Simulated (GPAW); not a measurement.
# 2H-CrSSe monolayer: work function by functional and basis, part 2 of 2

Wanted: work functions and dipole of 2H-CrSSe monolayer, with the cost of each level. Where a layer proves gapped, the work function hangs on where the smearing puts the Fermi level, and the band edges take its place.

GPAW 26.7.0; GPAW, PAW setups; layer in a repeated cell with vacuum, relaxation of atoms and in-plane cell (the session's first sound run).

So far, upper work function (eV): step 3 (the slab's potential, PBE, GPAW) 5.56; step 4 (LDA) 5.81.

## 5. Self-consistent run: xc = "revPBE"

The same geometry under revPBE, to see how far the functional moves the levels against the vacuum.

The input, run.py:

```python
import json
import numpy as np
from ase import Atoms
from gpaw import GPAW, PW

slab = Atoms(
    ['Se', 'Cr', 'S'],
    positions=[
        [-0.00000, 1.80634, 7.00000],
        [0.00000, 0.00000, 8.61605],
        [-0.00000, 1.80634, 10.04822]],
    cell=[[3.12867, 0.0, 0.0], [-1.56434, 2.70951, 0.0], [0.0, 0.0, 17.0482]],
    pbc=[True, True, False])

slab.calc = GPAW(mode=PW(400), xc='revPBE', kpts={'size': (12, 12, 1), 'gamma': True},
                 occupations={'name': 'fermi-dirac', 'width': 0.05}, nbands='160%',
                 convergence={'density': 1e-05}, maxiter=200,
                 poissonsolver={'dipolelayer': 'xy'},
                 symmetry={'tolerance': 1e-3}, txt='slab.txt')
result = {}
energy = slab.get_potential_energy()
fermi = slab.calc.get_fermi_level()
v = slab.calc.get_electrostatic_potential().mean((0, 1)) - fermi
n = slab.calc.get_pseudo_density().mean((0, 1))
L = slab.cell[2, 2]
z = np.arange(len(v)) * L / len(v)
low, high = slab.positions[:, 2].min(), slab.positions[:, 2].max()
below, above = np.interp([low - 4.8, high + 4.8], z, v)
slopes = [np.interp(x, z, np.gradient(v, z)) for x in (low - 4.8, high + 4.8)]
eps = np.array([[slab.calc.get_eigenvalues(k, s) for k in range(len(slab.calc.get_ibz_k_points()))]
                for s in range(slab.calc.get_number_of_spins())]) - fermi
top, bottom = eps[eps < 0].max(), eps[eps > 0].min()
dipole = slab.get_dipole_moment()[2]
print(f'energy {energy:.4f} eV, Fermi level {fermi:.4f} eV, dipole {dipole:.5f} e A')
print(f'potential 4.8 A off the faces, from the Fermi level: lower {below:.4f} eV, upper {above:.4f} eV')
print(f'slope of the potential there: lower {slopes[0]:.5f}, upper {slopes[1]:.5f} eV/A')
print(f'nearest levels on the mesh: {top:.4f} and {bottom:.4f} eV')
print('magnetic moment', round(slab.get_magnetic_moment(), 3))
result.update(energy=energy, fermi=fermi, dipole=dipole, below=below, above=above, slopes=slopes, edges=[top, bottom],
              z=z.tolist(), v=v.tolist(), n=n.tolist(), positions=slab.positions.tolist(),
              forces=slab.get_forces(apply_constraint=False).tolist(), moments=slab.get_magnetic_moments().tolist())
json.dump(result, open('result.json', 'w'))
```

Command:

```bash
$ OMP_NUM_THREADS=1 OPENBLAS_NUM_THREADS=1 python run.py
```

It took 7.9 s on 1 thread of AMD EPYC 9B45 (Zen 5), shared host; peak memory 0.17 GiB.

This step gave:

```yaml
dipole_along_the_normal: -0.03906 e·Å
levels_nearest_the_fermi_level_on_the_mesh: -0.4377, 0.3846 eV from the Fermi level
upper_work_function: 5.465 eV
lower_work_function: 4.628 eV
upper_ionisation_energy: 5.902 eV
```

The highest filled level lies 0.438 eV under the Fermi level, so the ionisation energy from the upper face is 5.465 + 0.438 = 5.902 eV, against 6.003 eV in the base run.

## 6. Self-consistent run: xc = "vdW-DF2"

The same geometry under vdW-DF2, to see how far the functional moves the levels against the vacuum (the van der Waals functionals take revPBE setups).

run.py, as its differences from that of step 5:

```diff
@@ -14,3 +14,3 @@
 
-slab.calc = GPAW(mode=PW(400), xc='revPBE', kpts={'size': (12, 12, 1), 'gamma': True},
+slab.calc = GPAW(mode=PW(400), xc='vdW-DF2', kpts={'size': (12, 12, 1), 'gamma': True},
                  occupations={'name': 'fermi-dirac', 'width': 0.05}, nbands='160%',
```

Wall time 11 s (1 thread); peak memory 0.27 GiB.

This step gave:

* dipole along the normal: -0.04070 e·Å
* levels nearest the Fermi level on the mesh: -0.4287, 0.3708 eV from the Fermi level
* upper work function: 5.980 eV
* lower work function: 5.108 eV
* upper ionisation energy: 6.409 eV

The electrostatic potential energy of an electron (without an applied field's), less the Fermi level, planar mean by z:

z (Å), electrostatic potential energy of an electron (without an applied field's), less the Fermi level, planar mean (eV) and a bar from the least value:
```
        0        5.5 ##############################
        1        5.1 #############################
        2        5.1 #############################
        3        5.1 #############################
        4        5.1 #############################
        5        4.9 #############################
        6        1.8 ##########################
        7      -23.5 
        8       -5.9 ##################
        9       -9.7 ##############
       10      -19.4 ####
       11        3.1 ###########################
       12        5.8 ##############################
       13        6.0 ##############################
       14        6.0 ##############################
       15        6.0 ##############################
       16        6.0 ##############################
```

The highest filled level lies 0.429 eV under the Fermi level, so the ionisation energy from the upper face is 5.980 + 0.429 = 6.409 eV, against 6.003 eV in the base run.

## 7. OptPBE vdW: xc = "optPBE-vdW"

The same geometry under optPBE-vdW, to see how far the functional moves the levels against the vacuum (the van der Waals functionals take revPBE setups).

run.py, as its differences from that of step 6:

```diff
@@ -14,3 +14,3 @@
 
-slab.calc = GPAW(mode=PW(400), xc='vdW-DF2', kpts={'size': (12, 12, 1), 'gamma': True},
+slab.calc = GPAW(mode=PW(400), xc='optPBE-vdW', kpts={'size': (12, 12, 1), 'gamma': True},
                  occupations={'name': 'fermi-dirac', 'width': 0.05}, nbands='160%',
```

It took 11 s on 1 thread; peak memory 0.27 GiB.

This step gave:

```yaml
dipole_along_the_normal: -0.03937 e·Å
levels_nearest_the_fermi_level_on_the_mesh: -0.4344, 0.3784 eV from the Fermi level
upper_work_function: 5.816 eV
lower_work_function: 4.973 eV
upper_ionisation_energy: 6.250 eV
```

Electrostatic potential energy of an electron (without an applied field's), less the Fermi level, planar mean against z:

z (Å), electrostatic potential energy of an electron (without an applied field's), less the Fermi level, planar mean (eV) and a bar from the least value:
```
        0        5.4 ##############################
        1        5.0 #############################
        2        5.0 #############################
        3        5.0 #############################
        4        5.0 #############################
        5        4.8 #############################
        6        1.7 ##########################
        7      -23.4 
        8       -5.7 ##################
        9       -9.6 ##############
       10      -19.4 ####
       11        3.0 ###########################
       12        5.7 ##############################
       13        5.8 ##############################
       14        5.8 ##############################
       15        5.8 ##############################
       16        5.8 ##############################
```

The highest filled level lies 0.434 eV under the Fermi level, so the ionisation energy from the upper face is 5.816 + 0.434 = 6.250 eV, against 6.003 eV in the base run.

## 8. Self-consistent run: xc = "RPBE"

The same geometry under RPBE, to see how far the functional moves the levels against the vacuum.

run.py, as its differences from that of step 7:

```diff
@@ -14,3 +14,3 @@
 
-slab.calc = GPAW(mode=PW(400), xc='optPBE-vdW', kpts={'size': (12, 12, 1), 'gamma': True},
+slab.calc = GPAW(mode=PW(400), xc='RPBE', kpts={'size': (12, 12, 1), 'gamma': True},
                  occupations={'name': 'fermi-dirac', 'width': 0.05}, nbands='160%',
```

Run time: 7.9 s. Hardware: 1 thread; peak memory 0.17 GiB.

Numbers from this step:

| Item | Value |
| --- | --- |
| dipole along the normal | -0.03934 e·Å |
| levels nearest the Fermi level on the mesh | -0.4399, 0.3854 eV from the Fermi level |
| upper work function | 5.469 eV |
| lower work function | 4.626 eV |
| upper ionisation energy | 5.909 eV |

The highest filled level lies 0.440 eV under the Fermi level, so the ionisation energy from the upper face is 5.469 + 0.440 = 5.909 eV, against 6.003 eV in the base run.

## 9. Real-space grid: mode = "fd"

A real-space grid is a second complete basis, so it checks the plane-wave result.

run.py, as its differences from that of step 8:

```diff
@@ -3,3 +3,3 @@
 from ase import Atoms
-from gpaw import GPAW, PW
+from gpaw import GPAW
 
@@ -14,3 +14,3 @@
 
-slab.calc = GPAW(mode=PW(400), xc='RPBE', kpts={'size': (12, 12, 1), 'gamma': True},
+slab.calc = GPAW(mode='fd', h=0.18, xc='PBE', kpts={'size': (12, 12, 1), 'gamma': True},
                  occupations={'name': 'fermi-dirac', 'width': 0.05}, nbands='160%',
```

The job ended after 59 s (1 thread; peak memory 0.35 GiB).

This step gave:

| Quantity | Value |
| --- | --- |
| dipole along the normal | -0.03881 e·Å |
| levels nearest the Fermi level on the mesh | -0.4393, 0.3848 eV from the Fermi level |
| upper work function | 5.565 eV |
| lower work function | 4.737 eV |
| upper ionisation energy | 6.004 eV |

The electrostatic potential energy of an electron (without an applied field's), less the Fermi level, planar mean by z:

z (Å), electrostatic potential energy of an electron (without an applied field's), less the Fermi level, planar mean (eV) and a bar from the least value:
```
      0.0        5.2 ##############################
      0.5        4.7 #############################
      1.0        4.7 #############################
      1.5        4.7 #############################
      2.0        4.7 #############################
      2.5        4.7 #############################
      3.0        4.7 #############################
      3.5        4.7 #############################
      4.0        4.7 #############################
      4.5        4.7 #############################
      5.0        4.6 #############################
      5.5        4.0 ############################
      6.0        1.6 ##########################
      6.5       -8.0 ################
      7.0      -23.6 
      7.5       -9.5 ###############
      8.0       -5.7 ##################
      8.5      -14.4 #########
      9.0       -9.7 ##############
      9.5       -6.9 #################
     10.0      -19.4 ####
     10.5       -6.3 ##################
     11.0        2.9 ###########################
     11.5        5.0 #############################
     12.0        5.4 ##############################
     12.5        5.5 ##############################
     13.0        5.6 ##############################
     13.5        5.6 ##############################
     14.0        5.6 ##############################
     14.5        5.6 ##############################
     15.0        5.6 ##############################
     15.5        5.6 ##############################
     16.0        5.6 ##############################
     16.5        5.6 ##############################
```

The highest filled level lies 0.439 eV under the Fermi level, so the ionisation energy from the upper face is 5.565 + 0.439 = 6.004 eV, against 6.003 eV in the base run.

## 10. Atomic orbitals: mode = "lcao"

Atom-centred orbitals end a few angstrom from the surface, which tests how much the density's tail matters.

run.py, as its differences from that of step 9:

```diff
@@ -14,4 +14,4 @@
 
-slab.calc = GPAW(mode='fd', h=0.18, xc='PBE', kpts={'size': (12, 12, 1), 'gamma': True},
-                 occupations={'name': 'fermi-dirac', 'width': 0.05}, nbands='160%',
+slab.calc = GPAW(mode='lcao', basis='dzp', h=0.18, xc='PBE', kpts={'size': (12, 12, 1), 'gamma': True},
+                 occupations={'name': 'fermi-dirac', 'width': 0.05}, nbands='120%',
                  convergence={'density': 1e-05}, maxiter=200,
```

The job ended after 38 s (1 thread; peak memory 0.24 GiB).

Numbers from this step:

```
dipole along the normal                    : -0.03734 e·Å
levels nearest the Fermi level on the mesh : -0.3899, 0.3578 eV from the Fermi level
upper work function                        : 5.369 eV
lower work function                        : 4.572 eV
upper ionisation energy                    : 5.758 eV
```

Table of electrostatic potential energy of an electron (without an applied field's), less the Fermi level, planar mean by z:

```
z (Å)  electrostatic potential energy of an electron (without an applied field's), less the Fermi level, planar mean (eV)
  0.0                                                                                                                4.97
  0.5                                                                                                                4.57
  1.0                                                                                                                4.57
  1.5                                                                                                                4.57
  2.0                                                                                                                4.57
  2.5                                                                                                                4.57
  3.0                                                                                                                4.57
  3.5                                                                                                                4.57
  4.0                                                                                                                4.57
  4.5                                                                                                                4.57
  5.0                                                                                                                4.51
  5.5                                                                                                                4.06
  6.0                                                                                                                1.69
  6.5                                                                                                               -7.99
  7.0                                                                                                               -23.8
  7.5                                                                                                               -9.66
  8.0                                                                                                               -5.82
  8.5                                                                                                               -14.4
  9.0                                                                                                               -9.63
  9.5                                                                                                               -6.92
 10.0                                                                                                               -19.5
 10.5                                                                                                               -6.25
 11.0                                                                                                                2.90
 11.5                                                                                                                4.97
 12.0                                                                                                                5.33
 12.5                                                                                                                5.37
 13.0                                                                                                                5.37
 13.5                                                                                                                5.37
 14.0                                                                                                                5.37
 14.5                                                                                                                5.37
 15.0                                                                                                                5.37
 15.5                                                                                                                5.37
 16.0                                                                                                                5.37
 16.5                                                                                                                5.37
```

The highest filled level lies 0.390 eV under the Fermi level, so the ionisation energy from the upper face is 5.369 + 0.390 = 5.758 eV, against 6.003 eV in the base run.

## 11. Cost and result by level

Times are for 1 thread of AMD EPYC 9B45 (Zen 5), shared host. The runs compared:

```
no.         run  upper ionisation energy (eV)   time  memory (GiB)
  1          pw                         6.003  8.1 s          0.17
  2         LDA                         6.246   10 s          0.17
  3      revPBE                         5.902  7.9 s          0.17
  4     vdW DF2                         6.409   11 s          0.27
  5  optPBE vdW                         6.250   11 s          0.27
  6        RPBE                         5.909  7.9 s          0.17
  7          fd                         6.004   59 s          0.35
  8        lcao                         5.758   38 s          0.24
```

## 12. Side by side

Results and costs are gathered.

This step: comparison of work functions, dipole and cost (GPAW 26.7.0).

Ladder, by row:

```
      step  code  work function, upper (eV)  work function, lower (eV)  dipole (e Å)  wall time (s)  peak memory (GiB)  threads
        pw  GPAW                      5.564                      4.734      -0.03872           8.11               0.17        1
       LDA  GPAW                      5.805                      5.012      -0.03703          10.37               0.17        1
    revPBE  GPAW                      5.465                      4.628      -0.03906           7.92               0.17        1
   vdW-DF2  GPAW                       5.98                      5.108       -0.0407          11.19               0.27        1
optPBE-vdW  GPAW                      5.816                      4.973      -0.03937          11.11               0.27        1
      RPBE  GPAW                      5.469                      4.626      -0.03934           7.91               0.17        1
        fd  GPAW                      5.565                      4.737      -0.03881          58.69               0.35        1
      lcao  GPAW                      5.369                      4.572      -0.03734          38.27               0.24        1
```

## 13. Outcome

```yaml
work_function_upper_and_lower_face_fermi_level_placed_in_the_gap_by_the_smearing: 5.564 and 4.734 eV
ionisation_energy_from_the_upper_face_highest_filled_level_on_the_mesh: 6.00 eV
electron_affinity_from_the_upper_face_lowest_empty_kohn_sham_level_on_the_mesh: 5.18 eV
dipole_along_the_normal: -0.0387 e Å
```

In words: With plane waves and PBE the ionisation energy from the upper face is 6.00 eV and the Kohn-Sham electron affinity 5.18 eV. The two faces differ by 0.83 eV, the step that the slab's dipole makes (e p/(ε0 A) gives 0.83 eV), so the dipole layer is needed. The levels nearest the Fermi level on the mesh lie 0.824 eV apart, so the slab is gapped there: the smearing puts the Fermi level inside the gap, and from either face the ionisation energy is the work function plus 0.44 eV. Both are Kohn-Sham levels on the mesh, and semilocal gaps are too small, so the affinity tends to come out too large and the ionisation energy too small. Work functions of a gapped slab move with the place of the Fermi level in the gap; over the runs without a planted fault the highest filled level on the mesh lies 5.76 (lcao) to 6.41 eV (vdW-DF2) under the upper vacuum level. The relaxation of atoms and cell ran in a fully periodic cell without the dipole layer, so the atoms of this polar layer felt a small spurious field. The runs had no spin polarisation, so a magnetic state, which thin layers of d-metal atoms can have, wasn't tested. The layer's cell and atoms come from the relaxation; spin-orbit coupling and temperature are left out.

[Logs are printed without paths, hosts, clocks, repeated set-up lines and the standing remarks that a program may print on its own settings, such as how far it seeks lower states.]

[Hosts, paths, dates, database ids (printed as entryN), source tags and the programs' standing remarks are cut or masked in the printed files.]
